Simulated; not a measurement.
# O_N in GaN (F-43m), charge 0

Aim: the structure, spin and electronic states of O_N in GaN (F-43m) with charge 0. The model is a cell of 54 host atoms with 1 N taken out and 1 O put in.

Main program and level: unnamed code; plane-wave PAW DFT, r2SCAN; relaxation of all atoms of a supercell; PAW set soft_1.

## (1) Starting point

The cell holds 54 atoms: 27 Ga, 26 N and 1 O. Its edges and angles: a = 9.542 Å, b = 9.542 Å, c = 9.542 Å, α = 60.0°, β = 60.0°, γ = 60.0°. It derives from GaN (space group F-43m). Nearest the centre at fractional (0.417, 0.417, 0.417): O28 at 0.00 Å, Ga29 at 1.95 Å, Ga45 at 1.95 Å, Ga33 at 1.95 Å, Ga27 at 1.95 Å, N46 at 3.18 Å, N34 at 3.18 Å, N16 at 3.18 Å.

Structure file:

```xyz
54
Lattice="0.0000 6.7473 6.7473 6.7473 0.0000 6.7473 6.7473 6.7473 0.0000" Properties=species:S:1:pos:R:3 pbc="T T T"
Ga    0.0000    0.0000    0.0000
N     1.1245    1.1245    1.1245
Ga    2.2491    2.2491    0.0000
N     3.3736    3.3736    1.1245
Ga    4.4982    4.4982    0.0000
N     5.6227    5.6227    1.1245
Ga    2.2491    0.0000    2.2491
N     3.3736    1.1245    3.3736
Ga    4.4982    2.2491    2.2491
N     5.6227    3.3736    3.3736
Ga    6.7473    4.4982    2.2491
N     7.8718    5.6227    3.3736
Ga    4.4982    0.0000    4.4982
N     5.6227    1.1245    5.6227
Ga    6.7473    2.2491    4.4982
N     7.8718    3.3736    5.6227
Ga    8.9964    4.4982    4.4982
N    10.1209    5.6227    5.6227
Ga    0.0000    2.2491    2.2491
N     1.1245    3.3736    3.3736
Ga    2.2491    4.4982    2.2491
N     3.3736    5.6227    3.3736
Ga    4.4982    6.7473    2.2491
N     5.6227    7.8718    3.3736
Ga    2.2491    2.2491    4.4982
N     3.3736    3.3736    5.6227
Ga    4.4982    4.4982    4.4982
O     5.6227    5.6227    5.6227
Ga    6.7473    6.7473    4.4982
N     7.8718    7.8718    5.6227
Ga    4.4982    2.2491    6.7473
N     5.6227    3.3736    7.8718
Ga    6.7473    4.4982    6.7473
N     7.8718    5.6227    7.8718
Ga    8.9964    6.7473    6.7473
N    10.1209    7.8718    7.8718
Ga    0.0000    4.4982    4.4982
N     1.1245    5.6227    5.6227
Ga    2.2491    6.7473    4.4982
N     3.3736    7.8718    5.6227
Ga    4.4982    8.9964    4.4982
N     5.6227   10.1209    5.6227
Ga    2.2491    4.4982    6.7473
N     3.3736    5.6227    7.8718
Ga    4.4982    6.7473    6.7473
N     5.6227    7.8718    7.8718
Ga    6.7473    8.9964    6.7473
N     7.8718   10.1209    7.8718
Ga    4.4982    4.4982    8.9964
N     5.6227    5.6227   10.1209
Ga    6.7473    6.7473    8.9964
N     7.8718    7.8718   10.1209
Ga    8.9964    8.9964    8.9964
N    10.1209   10.1209   10.1209
```

Known beforehand: the electronic dielectric constant, 6.00, and the static one, 10.56, computed on the host (DFPT, PBEsol, on the r2SCAN cell), and a cell off the functional's own equilibrium shifts the ionic part.

The cell's shortest repeat is 9.5 Å.

The run is spin-polarised, with the moment locked to 1 μB.

## (2) Geometry, r2SCAN

Random displacements of about 0.05 Å break the site symmetry at the start, so that the relaxation can reach a distorted minimum if there is one. Forces are taken on a 2×2×2 shifted mesh. The electron count is odd, so at least one spin is unpaired; this run locks the moment at 1 μB.

q0_M1.relax/input.yaml reads:

```yaml
crystal:
  lattice:
    - [0.0, 2.24909694, 2.24909694]
    - [2.24909694, 0.0, 2.24909694]
    - [2.24909694, 2.24909694, 0.0]
  atoms:
    - { symbol: Ga, position: [0.0, 0.0, 0.0] }
    - { symbol: "N", position: [0.25, 0.25, 0.25] }
  supercell: [3, 3, 3]
  defects: [{ substitution: { at: 27, symbol: O } }]
basis:
  ecutwfc: 500
  xc_grid: 2
hamiltonian:
  xc: r2scan
  pseudopotentials: { kind: paw, paw: { folder: soft_1 } }
kpoints:
  mp_grid: { grid: [2, 2, 2], shift: [0.5, 0.5, 0.5] }
magnetization:
  spin_polarized: true
  initial_magnetization: 1
  spin_locking: { lock_magnetization: hard }
scf:
  occupations: { method: fixed }
  max_iter: 100
output:
  forces: true
  charged_corrections:
    epsilon: 6.0
    static_epsilon: 10.56
    defect_position: [0.416667, 0.416667, 0.416667]
relax:
  f_tol: 0.02
  max_steps: 60
  random_displacement: { amplitude: 0.05, seed: 313 }
checkpoint:
  write: "../q0_M1.relax.run"
  compress: false
  write_wavefunctions: false
  write_every: 100000
```

Started as:

```bash
> dft run input.yaml --threads 8 --pin off --max-ram 18841MiB --backend cpu --events-out ev --progress --plain --runs-dir out
```

Numbers of over 12 decimals in the logs are rounded to 6 here.

The program printed:

```text
[... repeated set-up lines and file paths are left out, and long positions are rounded to six places ...]
Warning: This run holds its total moment fixed (magnetization.spin_locking.lock_magnetization: hard) and mixes its density by anderson or broyden (scf.mixing.algorithm, typed or taken by auto). [...]
Engine: dft, aarch64-unknown-linux-gnu
Pseudopotentials: kind: paw
Pseudopotential: Ga, paw, valence charge 13, recommended cutoff 500 eV (meta_gga), soft_1/Ga.paw
Pseudopotential: N, paw, valence charge 5, recommended cutoff 500 eV (meta_gga), soft_1/N.paw
Pseudopotential: O, paw, valence charge 6, recommended cutoff 500 eV (meta_gga), soft_1/O.paw
Functional definition: r2SCAN
  parameter k0 = 0.174
  parameter k1 = 0.065
  parameter a1 = 4.9479
  exchange = r2scan_x(k0 = k0, k1 = k1, a1 = a1)
  correlation = r2scan_c
Crystal: 54 atoms, lattice volume = 614.353 Å³
Basis set: ecut = 500 eV, 15593 PW (Γ), exchange–correlation on 144×144×144 points (8 copies of the dense FFT grid, shifted against one another)
Bands: 298, of which v1, the nominal top of the filled ones, is band 244 counted from 1 (243 counted from 0)
Symmetry: 1 space group operations
k-points: 4 of 8 (time reversal used)
Non-local potential: Ga, projectors of the file, l = 0: 2, l = 1: 2, l = 2: 3, l = 3: 1
Non-local potential: N, projectors of the file, l = 0: 2, l = 1: 2, l = 2: 1
Non-local potential: O, projectors of the file, l = 0: 2, l = 1: 2, l = 2: 1
PAW form: soft (Blöchl's): semilocal exchange-correlation on the pseudo side does not see the compensation charge
PAW frozen core: Ga, regenerated for the run's functional (the file was generated under x = pbe(κ = 0.804, μ = 0.219515), c = pbe(β = 0.066725))
PAW frozen core: N, regenerated for the run's functional (the file was generated under x = pbe(κ = 0.804, μ = 0.219515), c = pbe(β = 0.066725))
PAW frozen core: O, regenerated for the run's functional (the file was generated under x = pbe(κ = 0.804, μ = 0.219515), c = pbe(β = 0.066725))
PAW one-centre angular grid: Ga, 590 points (default); XC on 160 Gauss nodes
PAW one-centre angular grid: N, 302 points (default); XC on 160 Gauss nodes
PAW one-centre angular grid: O, 302 points (default); XC on 160 Gauss nodes
Initial density: superposition of atomic densities (chi_scale 0.1, normalization cell, long waves kept (reshape's long-wave potential 0.17 eV rms))
Starting moments: Σ|m| = 1 μB on 54 of 54 sites
Initial wavefunctions: pseudopotential atomic-orbital guess
Functional: x = r2scan, c = r2scan; τ floored in thin density (d = 2e-4 eV/Å³)
SCF iter   1: F=—  HF=-112957.947598 eV  |F-HF|=—  |Δ(HF+E_count)|=         —  Δρ=6.05e-2 (↑5.82e-2 ↓6.05e-2)  dr2=7.73e1  dr2_τ=1.97e0  dr2_m=2.57e-2  M=1.000 μB ∫|m|=1.038 μB  β_m=1.20  ethr=3.10e-3  ⟨swp⟩=4.2  Hψ=6344  notcnv=0  defer=386
preconditioner: auto → Resta (q_TF=auto, 2.625 Å⁻¹)  ε∞=4.4  [insulator: Δε(μ)=0.587 eV  Ē_g=17.920 eV  n_scr=168 (ndim 8)  ℏωp=33.1 eV  f_vac=0.000  ε∞_Penn≈4.4]
spin=Collinear: Resta preconditioning applied to the charge; magnetization (m = ρ↑ − ρ↓) channel mixes plain (no charge-response kernel on spin).
SCF iter   2: F=—  HF=-112944.985592 eV  |F-HF|=—  |Δ(HF+E_count)|=    1.30e1  Δρ=3.72e-2 (↑3.72e-2 ↓3.67e-2)  dr2=2.64e1  dr2_τ=1.13e-1  dr2_m=1.83e-3  M=1.000 μB ∫|m|=1.075 μB  β_m=1.20  ethr=3.10e-3  ⟨swp⟩=2.0  Hψ=4522  notcnv=0  defer=404  κ⁻¹=1.0e0(r=1)
SCF iter   3: F=—  HF=-112942.438996 eV  |F-HF|=—  |Δ(HF+E_count)|=    2.55e0  Δρ=1.77e-2 (↑1.74e-2 ↓1.77e-2)  dr2=4.28e0  dr2_τ=2.49e-2  dr2_m=1.80e-3  M=1.000 μB ∫|m|=1.109 μB  β_m=1.20  ethr=3.10e-3  ⟨swp⟩=3.0  Hψ=3967  notcnv=0  defer=415  κ⁻¹=7.2e-2(r=2)
SCF iter   4: F=—  HF=-112942.350632 eV  |F-HF|=—  |Δ(HF+E_count)|=   8.84e-2  Δρ=9.74e-3 (↑9.74e-3 ↓9.50e-3)  dr2=1.29e0  dr2_τ=1.16e-2  dr2_m=3.60e-4  M=1.000 μB ∫|m|=1.109 μB  β_m=1.20  ethr=8.80e-4  ⟨swp⟩=2.0  Hψ=3602  notcnv=0  defer=417  κ⁻¹=1.1e-2(r=3)
SCF iter   5: F=—  HF=-112942.265677 eV  |F-HF|=—  |Δ(HF+E_count)|=   8.50e-2  Δρ=2.58e-3 (↑2.58e-3 ↓2.37e-3)  dr2=1.01e-1  dr2_τ=8.64e-4  dr2_m=4.29e-4  M=1.000 μB ∫|m|=1.095 μB  β_m=1.20  ethr=2.64e-4  ⟨swp⟩=2.0  Hψ=3956  notcnv=0  defer=418  κ⁻¹=5.5e-4(r=4)
SCF iter   6: F=—  HF=-112942.298624 eV  |F-HF|=—  |Δ(HF+E_count)|=   3.29e-2  Δρ=1.77e-3 (↑1.41e-3 ↓1.77e-3)  dr2=2.77e-2  dr2_τ=1.84e-4  dr2_m=3.40e-4  M=1.000 μB ∫|m|=1.105 μB  β_m=1.20  ethr=2.07e-5  ⟨swp⟩=2.6  Hψ=3961  notcnv=0  defer=420  κ⁻¹=2.1e-4(r=5)
SCF iter   7: F=—  HF=-112942.312246 eV  |F-HF|=—  |Δ(HF+E_count)|=   1.36e-2  Δρ=1.10e-3 (↑1.10e-3 ↓1.00e-3)  dr2=1.25e-2  dr2_τ=7.02e-5  dr2_m=2.35e-5  M=1.000 μB ∫|m|=1.101 μB  β_m=1.20  ethr=5.69e-6  ⟨swp⟩=2.0  Hψ=2009  notcnv=0  defer=420  κ⁻¹=7.5e-5(r=6)
SCF iter   8: F=—  HF=-112942.318382 eV  |F-HF|=—  |Δ(HF+E_count)|=   6.14e-3  Δρ=1.86e-4 (↑1.86e-4 ↓1.61e-4)  dr2=6.05e-4  dr2_τ=9.93e-6  dr2_m=1.83e-5  M=1.000 μB ∫|m|=1.099 μB  β_m=1.20  ethr=2.57e-6  ⟨swp⟩=2.1  Hψ=3951  notcnv=0  defer=420  κ⁻¹=8.5e-6(r=7)
SCF iter   9: F=—  HF=-112942.318438 eV  |F-HF|=—  |Δ(HF+E_count)|=   5.65e-5  Δρ=1.10e-4 (↑1.07e-4 ↓1.10e-4)  dr2=1.73e-4  dr2_τ=1.32e-6  dr2_m=7.55e-7  M=1.000 μB ∫|m|=1.100 μB  β_m=1.20  ethr=1.24e-7  ⟨swp⟩=2.0  Hψ=4332  notcnv=0  defer=407  κ⁻¹=1.6e-6(r=8)
SCF iter  10: F=—  HF=-112942.318728 eV  |F-HF|=—  |Δ(HF+E_count)|=   2.89e-4  Δρ=5.03e-5 (↑5.03e-5 ↓4.51e-5)  dr2=2.39e-5  dr2_τ=2.88e-7  dr2_m=4.44e-7  M=1.000 μB ∫|m|=1.100 μB  β_m=1.20  ethr=3.55e-8  ⟨swp⟩=2.0  Hψ=3938  notcnv=0  defer=411  κ⁻¹=1.4e-6(r=8)
SCF iter  11: F=—  HF=-112942.318803 eV  |F-HF|=—  |Δ(HF+E_count)|=   7.52e-5  Δρ=2.71e-5 (↑2.52e-5 ↓2.71e-5)  dr2=6.07e-6  dr2_τ=5.98e-8  dr2_m=2.19e-8  M=1.000 μB ∫|m|=1.100 μB  β_m=1.20  ethr=2.05e-9  ⟨swp⟩=4.0  Hψ=6806  notcnv=0  κ⁻¹=8.9e-7(r=8)
SCF iter  12: F=-112942.318819 eV  HF=-112942.318814 eV  |F-HF|=4.42e-6  |Δ(HF+E_count)|=   1.16e-5  Δρ=1.68e-5 (↑1.68e-5 ↓1.56e-5)  dr2=2.65e-6  dr2_τ=2.42e-8  dr2_m=9.75e-9  M=1.000 μB ∫|m|=1.100 μB  ethr=1.25e-9  ⟨swp⟩=3.0  Hψ=5832  notcnv=0
SCF 1 converged in 12 iterations: F = -112942.318819 eV  dr2 = 2.65e-6
  greatest PAW one-centre occupation: 0.995 electrons in one spin orbital (limit 2), on the Ga atom at site 32 (counted from 0), in its partial waves of l = 2
relax step   1: F+E_penalty+E_count = -112942.31881880 eV  Δ(F+E_penalty+E_count) = +0.000e0 eV  max|allowed force component| = 1.952e0 eV/Å  Δτ_max = 0.0000 Å  (12 SCF iters, dr2 threshold 1.00e-5 eV, accepted)
[... the SCF cycles and remarks between the steps are left out from here to the last step ...]
relax step   2: F+E_penalty+E_count = -112943.37418752 eV  Δ(F+E_penalty+E_count) = -1.055e0 eV  max|allowed force component| = 1.036e0 eV/Å  Δτ_max = 0.0597 Å  (8 SCF iters, dr2 threshold 1.00e-4 eV, accepted)
relax step   3: F+E_penalty+E_count = -112943.72376200 eV  Δ(F+E_penalty+E_count) = -3.496e-1 eV  max|allowed force component| = 3.334e-2 eV/Å  Δτ_max = 0.0491 Å  (8 SCF iters, dr2 threshold 6.71e-5 eV, accepted)
relax step   4: F+E_penalty+E_count = -112943.72376481 eV  Δ(F+E_penalty+E_count) = -2.811e-6 eV  max|allowed force component| = 3.242e-2 eV/Å  Δτ_max = 0.0000 Å  (5 SCF iters, accepted)
SCF iter   1: F=—  HF=-112943.723925 eV  |F-HF|=—  |Δ(HF+E_count)|=         —  Δρ=2.22e-4 (↑2.05e-4 ↓2.22e-4)  dr2=3.97e-4  dr2_τ=2.98e-4  dr2_m=1.95e-6  M=1.000 μB ∫|m|=1.091 μB  β_m=1.20  ethr=1.15e-6  ⟨swp⟩=2.1  Hψ=4692  notcnv=0  defer=420
SCF iter   2: F=—  HF=-112943.724291 eV  |F-HF|=—  |Δ(HF+E_count)|=   3.66e-4  Δρ=1.53e-4 (↑1.53e-4 ↓1.50e-4)  dr2=1.87e-4  dr2_τ=5.11e-7  dr2_m=7.35e-8  M=1.000 μB ∫|m|=1.091 μB  β_m=1.20  ethr=8.15e-8  ⟨swp⟩=2.0  Hψ=4500  notcnv=0  defer=403  κ⁻¹=1.0e0(r=1)
SCF iter   3: F=—  HF=-112943.724279 eV  |F-HF|=—  |Δ(HF+E_count)|=   1.14e-5  Δρ=8.09e-5 (↑7.78e-5 ↓8.09e-5)  dr2=5.54e-5  dr2_τ=2.50e-7  dr2_m=3.18e-8  M=1.000 μB ∫|m|=1.091 μB  β_m=1.20  ethr=3.85e-8  ⟨swp⟩=2.5  Hψ=3736  notcnv=0  defer=394  κ⁻¹=1.1e-1(r=2)
SCF iter   4: F=—  HF=-112943.724241 eV  |F-HF|=—  |Δ(HF+E_count)|=   3.87e-5  Δρ=1.50e-5 (↑1.48e-5 ↓1.50e-5)  dr2=5.47e-6  dr2_τ=2.88e-8  dr2_m=1.18e-8  M=1.000 μB ∫|m|=1.091 μB  β_m=1.20  ethr=1.14e-8  ⟨swp⟩=2.0  Hψ=3711  notcnv=0  defer=394  κ⁻¹=3.3e-3(r=3)
SCF iter   5: F=—  HF=-112943.724243 eV  |F-HF|=—  |Δ(HF+E_count)|=   2.20e-6  Δρ=9.83e-6 (↑9.83e-6 ↓8.80e-6)  dr2=2.07e-6  dr2_τ=7.21e-9  dr2_m=9.55e-9  M=1.000 μB ∫|m|=1.091 μB  β_m=1.20  ethr=1.12e-9  ⟨swp⟩=2.0  Hψ=2314  notcnv=0  defer=394  κ⁻¹=1.3e-3(r=4)
SCF iter   6: F=—  HF=-112943.724243 eV  |F-HF|=—  |Δ(HF+E_count)|=   5.32e-7  Δρ=5.00e-6 (↑4.37e-6 ↓5.00e-6)  dr2=5.04e-7  dr2_τ=2.33e-9  dr2_m=4.55e-9  M=1.000 μB ∫|m|=1.091 μB  β_m=1.20  ethr=4.25e-10  ⟨swp⟩=2.0  Hψ=2624  notcnv=0  defer=394  κ⁻¹=4.7e-4(r=5)
SCF iter   7: F=—  HF=-112943.724243 eV  |F-HF|=—  |Δ(HF+E_count)|=   6.45e-8  Δρ=1.34e-6 (↑1.18e-6 ↓1.34e-6)  dr2=2.76e-8  dr2_τ=2.20e-10  dr2_m=1.61e-9  M=1.000 μB ∫|m|=1.091 μB  β_m=1.20  ethr=2.05e-11  ⟨swp⟩=1.5  Hψ=6354  notcnv=0  κ⁻¹=1.2e-4(r=6)
SCF iter   8: F=-112943.724243 eV  HF=-112943.724243 eV  |F-HF|=4.31e-8  |Δ(HF+E_count)|=   2.93e-8  Δρ=9.06e-7 (↑9.06e-7 ↓8.59e-7)  dr2=1.08e-8  dr2_τ=7.49e-11  dr2_m=3.52e-11  M=1.000 μB ∫|m|=1.091 μB  ethr=5.67e-12  ⟨swp⟩=2.5  Hψ=4405  notcnv=0
SCF 5 converged in 8 iterations: F = -112943.724243 eV  dr2 = 1.08e-8
relax step   5: F+E_penalty+E_count = -112943.72424344 eV  Δ(F+E_penalty+E_count) = -4.786e-4 eV  max|allowed force component| = 2.980e-3 eV/Å  Δτ_max = 0.0028 Å  (8 SCF iters, accepted)
NSCF: frozen V_eff on 4 k-points
the band table was solved once a step of the walk had ended and its energy, with any forces and stress, was formed, with the checks that follow a solve (9247 applications of the Hamiltonian). They found nothing against the state; [...]
iter 1 solved again at ethr=2.23e-12 eV; its pass at ethr=3.10e-3 eV (dr2=1.08e-8 eV) is discarded
SCF iter   1: F=—  HF=-112943.724243 eV  |F-HF|=—  |Δ(HF+E_count)|=         —  Δρ=9.06e-7 (↑9.06e-7 ↓8.59e-7)  dr2=1.08e-8  dr2_τ=7.50e-11  dr2_m=3.48e-11  M=1.000 μB ∫|m|=1.091 μB  β_m=1.20  ethr=2.23e-12  ⟨swp⟩=2.8  Hψ=8484  notcnv=0
SCF iter   2: F=-112943.724243 eV  HF=-112943.724243 eV  |F-HF|=2.32e-8  |Δ(HF+E_count)|=   2.31e-8  Δρ=7.13e-7 (↑7.04e-7 ↓7.13e-7)  dr2=7.06e-9  dr2_τ=4.26e-11  dr2_m=2.13e-12  M=1.000 μB ∫|m|=1.091 μB  ethr=2.22e-12  ⟨swp⟩=2.0  Hψ=4364  notcnv=0
SCF 6 converged in 2 iterations: F = -112943.724243 eV  dr2 = 7.06e-9
NSCF: frozen V_eff on 4 k-points
the band table was solved once a step of the walk had ended and its energy, with any forces and stress, was formed, with the checks that follow a solve (7149 applications of the Hamiltonian). They found nothing against the state; [...]
SCF converged after 2 iterations
Stability not checked: this state was not tested for a lower state beside it, because the mixer in use, unlike msr1, does not test its closes by its own steps (another_mixer; see scf.mixing.algorithm and scf.lower_state_search)
Magnetization: 1.0000 μB (244.0000 up, 243.0000 down)
Absolute magnetization: 1.0541 μB (∫|ρ↑−ρ↓|, with the PAW one-centre terms)
Spin contamination: 0.0005 ħ² per cell (⟨S²⟩ above its minimum at these occupations)
Per-site moments (μB) at R_I (Å): [(0.00121503, 0.802724), (0.011698, 0.803031), (0.00327886, 0.802912), [... 51 left out ...]
Free energy (F): -112943.724243 eV
Harris-Foulkes:  -112943.724243 eV  (|F-HF|=2.32e-8)
Internal energy: -112943.724243 eV  (E = F + TS)
E sigma→0 (E₀):  -112943.724243 eV
Fermi energy:    12.538304 (↑ 12.964230, ↓ 9.350416) eV
--- Per-component energies (eV) ---
  E_band       = -422.647446
  E_kinetic    = 6538.115160
  E_local      = -38270.036071  (includes V_loc(G=0)·N_el)
  E_nonlocal   = -1416.337990
  E_hartree    = 24271.622717
  E_xc         = -3142.321246
  E_vxc        = -3803.013970  (∫ρ·V_xc dr)
  E_paw        = -57848.774099  (= ΣΔE_a)
  E_vpaw       = -12222.912890  (= ΣTr[D̂ρ^β])
  E_aug_tail   = 0.000696  (compensation charges beyond the density's cutoff)
  E_vtau       = 208.292463  (kinetic-family band-sum trace: ∫τ·v_τ [+ j·A + Jᵃ·Aᵃ] dr)
  E_ewald      = -43057.560021
  E_core_change = -18.433390  (= ΣΔE_core)
  E_smearing   = -0.000000  (= −TS)
  E_closure    = 0.000000  (closes the sum)
  Σ components = -112943.724243   (vs F -112943.724243, Δ=0.00e0)
--- Forces (eV/Å), atoms counted from 1 ---
  atom   1  Ga     0.00011806     0.00049713     0.00058780
  atom   2  N     -0.00048935     0.00002658    -0.00078331
  [... 9 atoms left out ...]
  atom  12  N     -0.00011297    -0.00129973     0.00040099
  [... 3 atoms left out ...]
  atom  16  N     -0.00091349     0.00141920    -0.00184733
  [... 10 atoms left out ...]
  atom  27  Ga    -0.00084106    -0.00228097    -0.00203574
  atom  28  O     -0.00087161    -0.00256038    -0.00198409
  atom  29  Ga     0.00143679     0.00079553    -0.00071312
  atom  30  N      0.00058157     0.00015775     0.00068346
  [... 2 atoms left out ...]
  atom  33  Ga     0.00156834    -0.00174954    -0.00076099
  atom  34  N     -0.00105775     0.00011988    -0.00078547
  [... 10 atoms left out ...]
  atom  45  Ga    -0.00049028     0.00052313    -0.00081171
  atom  46  N     -0.00011343    -0.00074736    -0.00008433
  [... 8 atoms left out ...]
  max |Σ_I F_I| component: 4.19e-3 eV/Å
--- Band table (eV; the first three rows and the last of 8) ---
  k-point 0 ↑: bands = ["-10.8081", "-7.2351", "-6.7868", "-6.6179", [... 290 left out ...] "18.7842", "18.9359", "20.0170", "20.0171"]
  k-point 1 ↑: bands = ["-10.8078", "-7.0585", "-6.9061", "-6.7605", [... 290 left out ...] "18.4490", "19.1041", "19.2734", "19.5972"]
  [... further k-points left out ...]
--- Relaxed structure (5 steps of the walk, 5 accepted, 0 SCFs on fresh bases) ---
  F+E_penalty+E_count = -112943.72424344 eV   max|allowed force component| = 2.980e-3 eV/Å
  atoms:
    - { symbol: Ga, position: [-1.3752314383466261e-5, 5.1088055149928437e-5, -0.000723] }
    - { symbol: N, position: [0.083435, 0.083507, 0.082726] }
    [... 9 atoms left out ...]
    - { symbol: N, position: [0.083288, 0.417106, 0.748842] }
    [... 3 atoms left out ...]
    - { symbol: N, position: [0.083309, 0.749630, 0.416319] }
    [... 10 atoms left out ...]
    - { symbol: Ga, position: [0.330724, 0.330745, 0.330003] }
    - { symbol: O, position: [0.416906, 0.416904, 0.416150] }
    - { symbol: Ga, position: [0.330688, 0.330726, 0.674313] }
    - { symbol: N, position: [0.417147, 0.417191, 0.748762] }
    [... 2 atoms left out ...]
    - { symbol: Ga, position: [0.330724, 0.675073, 0.329965] }
    - { symbol: N, position: [0.417155, 0.749535, 0.416443] }
    [... 10 atoms left out ...]
    - { symbol: Ga, position: [0.675060, 0.330753, 0.329957] }
    - { symbol: N, position: [0.749481, 0.417205, 0.416452] }
    [... 8 atoms left out ...]
```

Wall time 5.8 min (8 threads of Arm Neoverse V2, shared host); peak memory 8.6 GiB.

Relaxation path:

```
step  energy less that of the first step (eV)  largest force component (eV/Å)
   1                                   0.0000                          1.9516
   2                                  -1.0554                          1.0364
   3                                  -1.4049                          0.0333
   4                                  -1.4049                          0.0324
   5                                  -1.4054                          0.0030
```

The atoms that moved most (Å, from the sites as typed, ahead of the random displacement, the mean shift of all atoms taken out):

```csv
atom,dx,dy,dz,length
Ga45,-0.037,0.038,0.038,0.065
Ga29,0.037,0.037,-0.037,0.064
Ga33,0.037,-0.037,0.038,0.064
Ga27,-0.037,-0.036,-0.037,0.063
Ga47,-0.001,0.007,-0.001,0.007
Ga51,-0.001,-0.001,0.007,0.007
Ga35,0.007,-0.001,-0.001,0.007
Ga31,0.001,-0.007,-0.002,0.007
```

The largest force component ends at 0.0030 eV/Å, within the tolerance of 0.02 eV/Å. The energy fell by 1.41 eV, counted from the randomly displaced start.

Neighbours of O28 at the end:

```
atom  distance (Å)
Ga45         2.011
Ga29         2.011
Ga33         2.011
Ga27         2.014
 N46         3.176
 N30         3.176
 N34         3.177
 N40         3.179
 N44         3.179
 N32         3.179
 N24         3.179
 N12         3.179
 N16         3.179
 N22         3.181
 N26         3.181
 N10         3.181
```

## (3) Summary of results

* charge: 0
* total moment: 1.00 μB, locked in the input
* energy gained in the first finished relaxation of this state as set up: 1.41 eV, from the randomly displaced start
* largest displacement from the ideal sites: 0.06 Å
* neighbours of O28: Ga 2.01, Ga 2.01, Ga 2.01, Ga 2.01, N 3.18, N 3.18, N 3.18, N 3.18, N 3.18, N 3.18, N 3.18, N 3.18, N 3.18, N 3.18 Å
* move of O28 off its site: 0.00 Å

**Reading.** At charge 0 the cell relaxes by 1.41 eV from its start (a figure that depends in part on that start) in its first finished relaxation; after the last one (r2SCAN) atoms stand up to 0.06 Å from the ideal sites. The energy fell by 1.405 eV from the randomly displaced start; against the sites as typed, Ga45 ends farthest off, by 0.06 Å, once the mean shift is taken out. The character of the states at the filling edge was not obtained, because no run with that analysis finished for this charge. Keep in mind: r2SCAN makes the gap too small and tends to spread out bound carriers.

[Logs are printed without paths, hosts, clocks, repeated set-up lines and the standing remarks that a program may print on its own settings, such as how far it seeks lower states.]

[Hosts, paths, dates, database ids (printed as entryN), source tags and the programs' standing remarks are cut or masked in the printed files.]

[A defect's name tells the site on which it was built; relaxed atoms can leave that site.]

[For some hosts the program warned that the k-mesh of the response run may be too coarse for force constants and the static dielectric constant; such warnings are not shown here.]
